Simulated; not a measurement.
# Calculated records

```
! title: Ca2La: relaxing a made-up structure
! method: DFT, PBE, plane-wave PAW, default files, scalar-relativistic, no spin, cell and ions relaxed at zero pressure
! program: unnamed code
! settings: cutoff 420 eV, 6×6×7 k-mesh, Fermi-Dirac occupations, smearing width 0.05 eV
! cost: 1 run, 10 s in all on 4 threads of Arm Neoverse V1, shared host (the runs of this entry)
! notes: Spin-orbit coupling is left out, which can matter for elements this heavy.
! space group, relaxed: P-3m1
! conventional cell: a = 6.143, b = 6.143, c = 3.671 Å; α = 90.0°, β = 90.0°, γ = 120.0°
! volume per atom: 39.98 Å³ (guess 35.35)
CELL_PARAMETERS angstrom
6.14269 0.00000 0.00000
-3.07134 5.31972 0.00000
0.00000 0.00000 3.67073
ATOMIC_POSITIONS crystal
La 0.00000 0.00000 0.00000
Ca 0.66667 0.33333 0.61198
Ca 0.33333 0.66667 0.38802
```

[Logs are printed without paths, hosts, clocks, repeated set-up lines and the standing remarks that a program may print on its own settings, such as how far it seeks lower states.]

[Hosts, paths, dates, database ids (printed as entryN), source tags and the programs' standing remarks are cut or masked in the printed files.]
